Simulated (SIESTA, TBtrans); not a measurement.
## 17 atomic layers of ZnS(001), S-terminated, between Pt(100) leads (relaxed at zero bias, lead layers held): electron transport

Which level of theory is enough for the transmission of 17 atomic layers of ZnS(001), S-terminated, between Pt(100) leads (relaxed at zero bias, lead layers held)? The current runs along the third cell vector; the first and last atoms are layers of the leads.

Main program and level: SIESTA 5.4.2 and TBtrans 5.4.2; PBE, numerical atomic orbitals (DZP), PseudoDojo norm-conserving files converted to PSML; other levels are named step by step, in the first sound run; inputs show where later runs differ.

This is a report of a sequence of runs, with most program output left out.

## 1. Starting point

The cell holds 43 atoms: 26 Pt, 9 S and 8 Zn. Its edges and angles: a = 3.970 Å, b = 3.970 Å, c = 48.035 Å, α = 90.0°, β = 90.0°, γ = 90.0°. Regions: left electrode layer, 8 atoms (8 Pt); scattering region, 27 atoms (10 Pt, 9 S and 8 Zn); right electrode layer, 8 atoms (8 Pt). The structure's axis is c.

## 2. Relaxation with the leads held

The cell was put together by a script, and a conductance hangs on how the channel binds, so the channel relaxes first, in a cell of fixed length. The input lists the atoms that are held; the electrode layers are among them, since they must match the electrode run.

The input, RELAX.fdf:

```
SystemLabel RELAX
NumberOfAtoms 43
NumberOfSpecies 3
%block ChemicalSpeciesLabel
  1 78 Pt
  2 16 S
  3 30 Zn
%endblock ChemicalSpeciesLabel
LatticeConstant 1.0 Ang
%block LatticeVectors
  3.970000 0.000000 0.000000
  0.000000 3.970000 0.000000
  0.000000 0.000000 48.034636
%endblock LatticeVectors
AtomicCoordinatesFormat Ang
%block AtomicCoordinatesAndAtomicSpecies
  0.000000 0.000000 0.992500 1
  1.985000 1.985000 0.992500 1
  1.985000 0.000000 2.977500 1
  0.000000 1.985000 2.977500 1
  0.000000 0.000000 4.962500 1
  1.985000 1.985000 4.962500 1
  1.985000 0.000000 6.947500 1
  0.000000 1.985000 6.947500 1
  0.000000 0.000000 8.932500 1
  1.985000 1.985000 8.932500 1
  1.985000 0.000000 10.917500 1
  0.000000 1.985000 10.917500 1
  0.000000 0.000000 12.420788 2
  1.985000 0.000000 13.746292 3
  1.985000 1.985000 15.071796 2
  0.000000 1.985000 16.397299 3
  0.000000 0.000000 17.722803 2
  1.985000 0.000000 19.048307 3
  1.985000 1.985000 20.373810 2
  0.000000 1.985000 21.699314 3
  0.000000 0.000000 23.024818 2
  1.985000 0.000000 24.350322 3
  1.985000 1.985000 25.675825 2
  0.000000 1.985000 27.001329 3
  0.000000 0.000000 28.326833 2
  1.985000 0.000000 29.652337 3
  1.985000 1.985000 30.977840 2
  0.000000 1.985000 32.303344 3
  0.000000 0.000000 33.628848 2
  1.985000 0.000000 35.132136 1
  0.000000 1.985000 35.132136 1
  0.000000 0.000000 37.117136 1
  1.985000 1.985000 37.117136 1
  1.985000 0.000000 39.102136 1
  0.000000 1.985000 39.102136 1
  0.000000 0.000000 41.087136 1
  1.985000 1.985000 41.087136 1
  1.985000 0.000000 43.072136 1
  0.000000 1.985000 43.072136 1
  0.000000 0.000000 45.057136 1
  1.985000 1.985000 45.057136 1
  1.985000 0.000000 47.042136 1
  0.000000 1.985000 47.042136 1
%endblock AtomicCoordinatesAndAtomicSpecies
XC.Functional GGA
XC.Authors PBE
PAO.BasisSize DZP
PAO.EnergyShift 0.01 Ry
PAO.SplitNorm 0.15
Mesh.Cutoff 200 Ry
ElectronicTemperature 1200 K
Spin non-polarized
MaxSCFIterations 100
SCF.MustConverge false
SCF.DM.Tolerance 0.001
SCF.H.Tolerance 0.01 eV
SCF.Mixer.Method Pulay
SCF.Mixer.Weight 0.1
SCF.Mixer.History 8
WriteMullikenPop 1
%block kgrid.MonkhorstPack
  4 0 0 0.0
  0 4 0 0.0
  0 0 1 0.0
%endblock kgrid.MonkhorstPack
Diag.ParallelOverK true
MD.TypeOfRun Broyden
MD.Steps 14
MD.MaxForceTol 0.1 eV/Ang
MD.MaxDispl 0.15 Ang
Geometry.Must.Converge false
WriteForces true
WriteMDXmol true
%block Geometry.Constraints
  atom [1 -- 8]
  atom [36 -- 43]
%endblock Geometry.Constraints
```

Launch:

```console
OMP_NUM_THREADS=1 mpirun -n 4 siesta RELAX.fdf > relax.out
```

Elapsed: 30 min, on 4 MPI ranks of Arm Neoverse N1, shared host; peak memory 1.3 GiB.

Step by step:

```csv
step,energy less that of the first step (eV)
1,0.0000
2,-0.0578
3,-0.1509
4,-0.1801
5,-0.1858
6,-0.1921
```

The atoms that moved most (Å):

```csv
atom,dx,dy,dz,length
Pt12,0.000,0.000,0.118,0.118
Pt30,0.000,0.000,-0.117,0.117
Pt31,0.000,0.000,0.082,0.082
Pt11,0.000,0.000,-0.082,0.082
Pt33,0.000,0.000,0.071,0.071
Pt10,0.000,0.000,-0.065,0.065
S13,0.000,0.000,0.043,0.043
S29,0.000,0.000,-0.040,0.040
```

This step gave:

| Item | Value |
| --- | --- |
| free energy | -140563.8751 eV |
| Fermi energy | -1.917 eV |
| orbitals | 763 |
| largest force component on a free atom | 0.07528 eV/Å |
| geometry steps | 7 |

The path lists 6 of the run's 7 geometries; the energy of the last one is missing from the table. From the first geometry to the last the energy changes by -0.197 eV.

## 3. The electrode

This step: PBE, numerical atomic orbitals (DZP), PseudoDojo norm-conserving files converted to PSML; periodic bulk run (SIESTA 5.4.2).

System of this step: principal layer of the lead. The cell holds 8 atoms: 8 Pt. Its edges and angles: a = 3.970 Å, b = 3.970 Å, c = 7.940 Å, α = 90.0°, β = 90.0°, γ = 90.0°. The structure's axis is c.

The half-infinite leads enter through self-energies, which come from the Hamiltonian of one bulk principal layer. This run also gives the lead's Fermi level, to which the junction is matched.

The input, ELEC.fdf:

```
SystemLabel ELEC
NumberOfAtoms 8
NumberOfSpecies 3
%block ChemicalSpeciesLabel
  1 78 Pt
  2 16 S
  3 30 Zn
%endblock ChemicalSpeciesLabel
LatticeConstant 1.0 Ang
%block LatticeVectors
  3.970000 0.000000 0.000000
  0.000000 3.970000 0.000000
  0.000000 0.000000 7.940000
%endblock LatticeVectors
AtomicCoordinatesFormat Ang
%block AtomicCoordinatesAndAtomicSpecies
  0.000000 0.000000 0.992500 1
  1.985000 1.985000 0.992500 1
  1.985000 0.000000 2.977500 1
  0.000000 1.985000 2.977500 1
  0.000000 0.000000 4.962500 1
  1.985000 1.985000 4.962500 1
  1.985000 0.000000 6.947500 1
  0.000000 1.985000 6.947500 1
%endblock AtomicCoordinatesAndAtomicSpecies
XC.Functional GGA
XC.Authors PBE
PAO.BasisSize DZP
PAO.EnergyShift 0.01 Ry
PAO.SplitNorm 0.15
Mesh.Cutoff 300 Ry
ElectronicTemperature 300 K
Spin non-polarized
MaxSCFIterations 200
SCF.MustConverge true
SCF.DM.Tolerance 0.0001
SCF.H.Tolerance 0.001 eV
SCF.Mixer.Method Pulay
SCF.Mixer.Weight 0.05
SCF.Mixer.History 10
WriteMullikenPop 1
%block kgrid.MonkhorstPack
  8 0 0 0.0
  0 8 0 0.0
  0 0 12 0.0
%endblock kgrid.MonkhorstPack
Diag.ParallelOverK true
TS.HS.Save true
TS.DE.Save true
```

Launch:

```console
OMP_NUM_THREADS=1 mpirun -n 4 siesta ELEC.fdf > periodic.lead.out
```

It took 43 s on 4 MPI ranks; peak memory 0.83 GiB.

This step gave:

```
free energy                                    : -28419.9113 eV
Fermi energy                                   : -2.060 eV
orbitals                                       : 152
largest coupling past the next principal layer : 0 eV
```

SIESTA lists orbital radii in bohr. The longest on the lead's atoms, 6.39 bohr, is 3.38 Å, so two such orbitals overlap up to 6.77 Å; the nearest atoms of layers two apart are 10.12 Å apart. The projectors of the pseudopotentials let the Hamiltonian reach a little farther than the overlap.

The open system couples each principal layer to its neighbours alone. The stored Hamiltonian has no element past the next layer.

## 4. Self-consistent junction, 0 V, case PBE, DZP, periodic

This step: PBE, numerical atomic orbitals (DZP), PseudoDojo norm-conserving files converted to PSML; periodic run of the junction (SIESTA 5.4.2).

System of this step: 17 atomic layers of ZnS(001), S-terminated, between Pt(100) leads as built, then relaxed. The cell holds 43 atoms: 26 Pt, 9 S and 8 Zn. Its edges and angles: a = 3.970 Å, b = 3.970 Å, c = 48.035 Å, α = 90.0°, β = 90.0°, γ = 90.0°. Regions: left electrode layer, 8 atoms (8 Pt); scattering region, 27 atoms (10 Pt, 9 S and 8 Zn); right electrode layer, 8 atoms (8 Pt). The structure's axis is c.

The junction runs as a periodic cell, and its Hamiltonian is saved for the transmission.

The input, DEV.fdf:

```
SystemLabel DEV
NumberOfAtoms 43
NumberOfSpecies 3
%block ChemicalSpeciesLabel
  1 78 Pt
  2 16 S
  3 30 Zn
%endblock ChemicalSpeciesLabel
LatticeConstant 1.0 Ang
%block LatticeVectors
  3.970000 0.000000 0.000000
  0.000000 3.970000 0.000000
  0.000000 0.000000 48.034636
%endblock LatticeVectors
AtomicCoordinatesFormat Ang
%block AtomicCoordinatesAndAtomicSpecies
  0.000000 0.000000 0.992500 1
  1.985000 1.985000 0.992500 1
  1.985000 0.000000 2.977500 1
  0.000000 1.985000 2.977500 1
  0.000000 0.000000 4.962500 1
  1.985000 1.985000 4.962500 1
  1.985000 0.000000 6.947500 1
  0.000000 1.985000 6.947500 1
  -0.000000 -0.000000 8.952429 1
  1.985000 1.985000 8.867203 1
  1.985000 0.000000 10.835902 1
  0.000000 1.985000 11.035733 1
  -0.000000 0.000000 12.463396 2
  1.985000 0.000000 13.781678 3
  1.985000 1.985000 15.090174 2
  -0.000000 1.985000 16.407995 3
  0.000000 -0.000000 17.726290 2
  1.985000 0.000000 19.050781 3
  1.985000 1.985000 20.374612 2
  0.000000 1.985000 21.699859 3
  0.000000 0.000000 23.025278 2
  1.985000 -0.000000 24.350899 3
  1.985000 1.985000 25.676175 2
  0.000000 1.985000 26.999702 3
  -0.000000 0.000000 28.323384 2
  1.985000 0.000000 29.641461 3
  1.985000 1.985000 30.959015 2
  0.000000 1.985000 32.267295 3
  0.000000 0.000000 33.589055 2
  1.985000 -0.000000 35.015544 1
  0.000000 1.985000 35.214222 1
  -0.000000 0.000000 37.102515 1
  1.985000 1.985000 37.188500 1
  1.985000 0.000000 39.120196 1
  0.000000 1.985000 39.108675 1
  0.000000 0.000000 41.087136 1
  1.985000 1.985000 41.087136 1
  1.985000 0.000000 43.072136 1
  0.000000 1.985000 43.072136 1
  0.000000 0.000000 45.057136 1
  1.985000 1.985000 45.057136 1
  1.985000 0.000000 47.042136 1
  0.000000 1.985000 47.042136 1
%endblock AtomicCoordinatesAndAtomicSpecies
XC.Functional GGA
XC.Authors PBE
PAO.BasisSize DZP
PAO.EnergyShift 0.01 Ry
PAO.SplitNorm 0.15
Mesh.Cutoff 300 Ry
ElectronicTemperature 300 K
Spin non-polarized
MaxSCFIterations 200
SCF.MustConverge true
SCF.DM.Tolerance 0.0001
SCF.H.Tolerance 0.001 eV
SCF.Mixer.Method Pulay
SCF.Mixer.Weight 0.05
SCF.Mixer.History 10
WriteMullikenPop 1
%block kgrid.MonkhorstPack
  8 0 0 0.0
  0 8 0 0.0
  0 0 2 0.0
%endblock kgrid.MonkhorstPack
%block TS.Elecs
  Left
  Right
%endblock TS.Elecs
%block TS.Elec.Left
  HS ELEC.TSHS
  DM-init bulk
  chemical-potential Left
  semi-inf-direction -A3
  electrode-position 1
  bulk true
  Eta 0.0001 eV
  Out-of-core false
  tbt.Out-of-core false
%endblock TS.Elec.Left
%block TS.Elec.Right
  HS ELEC.TSHS
  DM-init bulk
  chemical-potential Right
  semi-inf-direction +A3
  electrode-position end -1
  bulk true
  Eta 0.0001 eV
  Out-of-core false
  tbt.Out-of-core false
%endblock TS.Elec.Right
%block TS.ChemPots
  Left
  Right
%endblock TS.ChemPots
%block TS.ChemPot.Left
  mu V/2
  contour.eq
    begin
      C-Left
      T-Left
    end
%endblock TS.ChemPot.Left
%block TS.Contour.C-Left
  part circle
  from -150.0 eV + V/2 to -10 kT + V/2
  points 40
  method g-legendre
%endblock TS.Contour.C-Left
%block TS.Contour.T-Left
  part tail
  from prev to inf
  points 10
  method g-fermi
%endblock TS.Contour.T-Left
%block TS.ChemPot.Right
  mu -V/2
  contour.eq
    begin
      C-Right
      T-Right
    end
%endblock TS.ChemPot.Right
%block TS.Contour.C-Right
  part circle
  from -150.0 eV - V/2 to -10 kT - V/2
  points 40
  method g-legendre
%endblock TS.Contour.C-Right
%block TS.Contour.T-Right
  part tail
  from prev to inf
  points 10
  method g-fermi
%endblock TS.Contour.T-Right
TS.Elecs.Neglect.Principal true
TS.Contours.Eq.Pole 2.5 eV
%block TS.Contours.nEq
  neq
%endblock TS.Contours.nEq
%block TS.Contour.nEq.neq
  part line
  from -|V|/2 - 5 kT to |V|/2 + 5 kT
  delta 0.02 eV
  method mid-rule
%endblock TS.Contour.nEq.neq
Diag.ParallelOverK true
SaveElectrostaticPotential true
DM.UseSaveDM true
SolutionMethod diagon
TS.HS.Save true
```

Launch:

```console
OMP_NUM_THREADS=1 mpirun -n 4 siesta DEV.fdf > periodic.scf0.out
```

Run time: 38 min. Hardware: 4 MPI ranks; peak memory 1.5 GiB.

This step gave:

```
free energy  : -140563.3011 eV
Fermi energy : -1.897 eV
orbitals     : 763
lead step    : -0.01343 eV
```

This run is periodic; the leads' self-energies come in only at the next step. Counted from each run's Fermi level, the end layer's on-site energies lie 0.013 eV from those of the bulk electrode, a small step on average.

## 5. Transmission at zero bias, case PBE, DZP, periodic

This step: PBE, numerical atomic orbitals (DZP), PseudoDojo norm-conserving files converted to PSML; Hamiltonian of the periodic cell between leads' self-energies (TBtrans 5.4.2).

With the Hamiltonian fixed, the transmission follows on an energy grid along the real axis; no further self-consistency is needed.

The input, TBT.fdf:

```
TS.Voltage 0 eV
TBT.HS DEV.TSHS
%block TBT.k
  14 0 0 0.0
  0 14 0 0.0
  0 0 1 0.0
%endblock TBT.k
%block TBT.Contour.line
  from -1.02 eV to 1.02 eV
  delta 0.04 eV
  method mid-rule
%endblock TBT.Contour.line
TBT.T.Bulk true
TBT.DOS.Gf true
TBT.T.Eig 0
TBT.Elecs.Eta 0.0001 eV
%include DEV.fdf
```

Launch:

```console
OMP_NUM_THREADS=1 mpirun -n 4 tbtrans TBT.fdf > periodic.tbt0.out
```

The job ended after 13 min (4 MPI ranks; peak memory 0.24 GiB).

Numbers from this step:

* transmission at the Fermi level: 2.17e-4
* open channels of the lead: 4.118
* conductance: 2.28e-4 G₀
* conductance per area: 1.12e11 S/m²
* thermopower: -50.14 μV/K

One spin. The transmission by energy, zero at the Fermi level:

```csv
energy (eV),transmission
-1.000,4.2e-5
-0.920,4.2e-5
-0.880,4.2e-5
-0.800,4.2e-5
-0.720,4.3e-5
-0.640,4.5e-5
-0.600,4.7e-5
-0.520,5.1e-5
-0.440,5.7e-5
-0.360,6.6e-5
-0.320,7.1e-5
-0.240,8.6e-5
-0.160,1.1e-4
-0.120,1.3e-4
-0.040,1.6e-4
0.000,2.2e-4
0.040,2.7e-4
0.120,6.3e-4
0.160,6.3e-4
0.240,0.00243
0.320,0.00201
0.360,0.00186
0.440,0.00437
0.520,0.00688
0.600,0.00867
0.640,0.0125
0.720,0.0232
0.800,0.0200
0.880,0.0261
0.920,0.0323
1.000,0.0280
```

At the mean Fermi level; k in fractions of b1, b2. Transmission by k, the first 40 of 100 rows:

```csv
k1,k2,weight,t
-0.4286,0,0.0102,1.46e-6
-0.3571,0,0.0102,1.97e-6
-0.2857,0,0.0102,3.79e-6
-0.2143,0,0.0102,1.14e-5
-0.1429,0,0.0102,1.21e-4
-0.07143,0,0.0102,0.006012
0,0,0.005102,0.01523
0.5,0,0.005102,1.87e-6
-0.4286,0.07143,0.0102,1.23e-6
-0.3571,0.07143,0.0102,5.72e-7
-0.2857,0.07143,0.0102,1.23e-6
-0.2143,0.07143,0.0102,8.15e-6
-0.1429,0.07143,0.0102,2.30e-5
-0.07143,0.07143,0.0102,5.62e-4
0,0.07143,0.0102,0.006109
0.07143,0.07143,0.0102,5.62e-4
0.1429,0.07143,0.0102,2.30e-5
0.2143,0.07143,0.0102,8.15e-6
0.2857,0.07143,0.0102,1.23e-6
0.3571,0.07143,0.0102,5.72e-7
0.4286,0.07143,0.0102,1.23e-6
0.5,0.07143,0.0102,6.40e-7
-0.4286,0.1429,0.0102,2.39e-9
-0.3571,0.1429,0.0102,3.70e-9
-0.2857,0.1429,0.0102,4.94e-9
-0.2143,0.1429,0.0102,2.14e-8
-0.1429,0.1429,0.0102,2.56e-6
-0.07143,0.1429,0.0102,2.61e-5
0,0.1429,0.0102,1.14e-4
0.07143,0.1429,0.0102,2.61e-5
0.1429,0.1429,0.0102,2.56e-6
0.2143,0.1429,0.0102,2.14e-8
0.2857,0.1429,0.0102,4.94e-9
0.3571,0.1429,0.0102,3.70e-9
0.4286,0.1429,0.0102,2.39e-9
0.5,0.1429,0.0102,9.57e-9
-0.4286,0.2143,0.0102,1.96e-8
-0.3571,0.2143,0.0102,1.67e-8
-0.2857,0.2143,0.0102,6.91e-8
-0.2143,0.2143,0.0102,2.43e-7
```

Mulliken DOS an atom, one spin over height of the atomic layer and energy from the Fermi level.

log10 of the mean of each cell in states/eV. Values, 12 rows by 16 columns:
```
-0.9 -1.0 -1.3 -1.7 -1.9 -1.9 -2.0 -2.1 -1.9 -2.0 -2.0 -1.7 -1.4 -1.1 -0.9 -0.9
-0.8 -0.9 -1.3 -1.7 -2.0 -2.1 -2.1 -2.2 -2.0 -2.1 -2.1 -1.8 -1.5 -1.0 -0.8 -0.8
-0.7 -0.8 -1.2 -1.8 -2.1 -2.2 -2.4 -2.4 -2.3 -2.3 -2.2 -1.8 -1.5 -0.8 -0.7 -0.8
-0.5 -0.6 -1.1 -1.7 -2.2 -2.5 -2.7 -2.8 -2.6 -2.6 -2.3 -1.8 -1.4 -0.7 -0.6 -0.6
-0.2 -0.4 -1.0 -1.6 -2.1 -2.5 -2.8 -2.9 -2.8 -2.6 -2.3 -1.7 -1.4 -0.5 -0.3 -0.2
-0.1 -0.3 -1.0 -1.6 -2.1 -2.6 -3.0 -3.2 -3.0 -2.7 -2.3 -1.7 -1.3 -0.5 -0.1  0.0
 0.0 -0.3 -1.0 -1.6 -2.2 -2.7 -3.1 -3.4 -3.2 -2.9 -2.3 -1.7 -1.2 -0.5 -0.1  0.0
 0.0 -0.4 -1.1 -1.6 -2.3 -2.9 -3.3 -3.6 -3.4 -3.0 -2.4 -1.8 -1.3 -0.5 -0.1  0.0
-0.1 -0.4 -1.2 -1.8 -2.4 -3.0 -3.4 -3.7 -3.5 -3.2 -2.5 -1.9 -1.4 -0.6 -0.2 -0.1
-0.1 -0.5 -1.3 -1.9 -2.5 -3.1 -3.4 -3.7 -3.6 -3.2 -2.6 -2.0 -1.5 -0.7 -0.2 -0.1
-0.2 -0.5 -1.3 -1.9 -2.5 -3.1 -3.4 -3.7 -3.6 -3.2 -2.6 -2.1 -1.5 -0.7 -0.2 -0.3
-0.2 -0.5 -1.3 -1.9 -2.6 -3.1 -3.4 -3.6 -3.6 -3.2 -2.6 -2.1 -1.6 -0.7 -0.2 -0.2
```
Columns: height of the atomic layer (Å) from 8.91 to 39.1 (not evenly spaced); rows upwards: energy from the Fermi level (eV) from -1 to 1.

One spin. Table of open channels of the lead by energy, zero at the Fermi level:

energy (eV), open channels of the lead and a bar from the least value:
```
   -1.000       3.94 #####################
   -0.920       3.94 #####################
   -0.880       3.98 #####################
   -0.800       3.92 #####################
   -0.720       4.00 #####################
   -0.640       4.12 ######################
   -0.600       4.26 ########################
   -0.520       4.26 ########################
   -0.440       4.26 ########################
   -0.360       4.38 #########################
   -0.320       4.53 ##########################
   -0.240       4.79 ############################
   -0.160       4.99 ##############################
   -0.120       4.89 #############################
   -0.040       4.44 #########################
    0.000       4.12 ######################
    0.040       3.74 ###################
    0.120       3.07 #############
    0.160       2.80 ###########
    0.240       2.45 ########
    0.320       2.37 #######
    0.360       1.88 ###
    0.440       1.87 ###
    0.520       1.58 
    0.600       1.62 
    0.640       1.70 #
    0.720       1.78 ##
    0.800       1.70 #
    0.880       1.70 #
    0.920       1.70 #
    1.000       1.70 #
```

One spin; device region. The density of states, device by energy, zero at the Fermi level; read off at these points:

```csv
energy (eV),"density of states, device (states/eV)"
-1.000,6.34
-0.920,6.96
-0.880,6.28
-0.800,6.09
-0.720,6.29
-0.640,7.48
-0.600,7.01
-0.520,7.05
-0.440,7.30
-0.360,7.95
-0.320,8.40
-0.240,10.1
-0.160,10.5
-0.120,10.2
-0.040,9.36
0.000,10.7
0.040,8.76
0.120,9.41
0.160,7.57
0.240,6.63
0.320,5.54
0.360,3.68
0.440,2.71
0.480,3.47
0.520,3.04
0.600,2.11
0.640,2.11
0.720,2.26
0.800,1.82
0.880,1.78
0.920,1.78
1.000,1.73
```

The conductance is 2.3e-4 G0. The thermopower is negative, since T(E) rises through the Fermi level. By hand: With G0 = 2e²/h = 77.48 µS, G = 2.3e-4 × 77.48 µS = 0.0177 µS, a resistance of 56.5 MΩ a cell. Mott's formula S = −(π²k²T/3e) d ln T/dE has the factor 7.33 µV/K × eV at 300 K; T(−0.05 eV) = 1.57e-4 and T(+0.05 eV) = 2.95e-4 give a slope of 6.32 per eV and S ≈ -46.3 µV/K, against -50.1 from the full integral. Per area that is a resistance of 8.91 Ω µm². The largest transmission lies at normal incidence, 0.015.

(Part 1 of 2 ends here.)

[Logs are printed without paths, hosts, clocks, repeated set-up lines and the standing remarks that a program may print on its own settings, such as how far it seeks lower states.]

[Hosts, paths, dates, database ids (printed as entryN), source tags and the programs' standing remarks are cut or masked in the printed files.]
